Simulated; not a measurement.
# Calculated records

Some values are withheld and marked by numbers in brackets.

```json
{"subject": "6-layer 2H-WSTe (2H stacking) in a perpendicular field", "lattice_ang": [[3.322, 0.0, -0.0], [-1.661, 2.8769, -0.0], [0.0, 0.0, 53.5838]], "atoms": [["Te", 0.3333, 0.6667, 0.168], ["W", 0.0, 1.0, 0.2039], ["S", 0.3333, 0.6667, 0.2317], ["Te", 0.0, 1.0, 0.2883], ["W", 0.3333, 0.6667, 0.3243], ["S", 0.0, 1.0, 0.352], ["Te", 0.3333, 0.6667, 0.4083], ["W", 0.0, 1.0, 0.4443], ["S", 0.3333, 0.6667, 0.472], ["Te", 1.0, 1.0, 0.5284], ["W", 0.3333, 0.6667, 0.5643], ["S", 1.0, 1.0, 0.592], ["Te", 0.3333, 0.6667, 0.6484], ["W", 1.0, 1.0, 0.6843], ["S", 0.3333, 0.6667, 0.712], ["Te", 1.0, 1.0, 0.7684], ["W", 0.3333, 0.6667, 0.8044], ["S", 1.0, 1.0, 0.832]], "method": "plane-wave DFT, PBE-D3(BJ), built-in PAW (and 1 further level or step)", "program": "unnamed code", "settings_of_one_run": "cutoff 420 eV, 18×18×1 k-mesh, Fermi-Dirac occupations, smearing width 0.02585 eV, 6 layers, stack 6-layer 2H-WSTe (2H stacking), PAW set soft 2", "cost": "6 runs, 1.5 h in all on 4 threads of Arm Neoverse V1, shared host (the runs of this entry)", "notes": "In doubt: warnings of the run leave room for a lower electronic state (in some of the runs), so energies may not be the lowest and differences between runs may mislead. The program’s warnings: xc potential rough in thin density. There is no gap over 0.03 eV, with or without the field. The main runs have no spin polarisation; a magnetic state could lie lower and would change these results. Spin-orbit coupling is left out, which matters for the bands of elements this heavy. The program flags that a lower electronic or magnetic state may exist in some of these runs, so differences between them are in doubt.", "results": {"gap_without_field": "none", "work_function_upper_face": "5.69 eV", "step_between_the_vacuum_levels": "[1]", "equivalent_conductor_thickness_atoms_held": "38.1 Å"}}
```

Fill in the bracketed values.

[1] step between the vacuum levels (2H-WSTe 6 layers, 2H (AA')): 2.59 eV. The two faces differ: the vacuum level above lies 2.59 eV higher than the one below.

[Logs are printed without paths, hosts, clocks, repeated set-up lines and the standing remarks that a program may print on its own settings, such as how far it seeks lower states.]

[Hosts, paths, dates, database ids (printed as entryN), source tags and the programs' standing remarks are cut or masked in the printed files.]

[Maps of the electrostatic potential energy from the program leave out the sawtooth potential of an applied field or a dipole correction, so their vacuum need not be flat; planar profiles and work functions include it.]
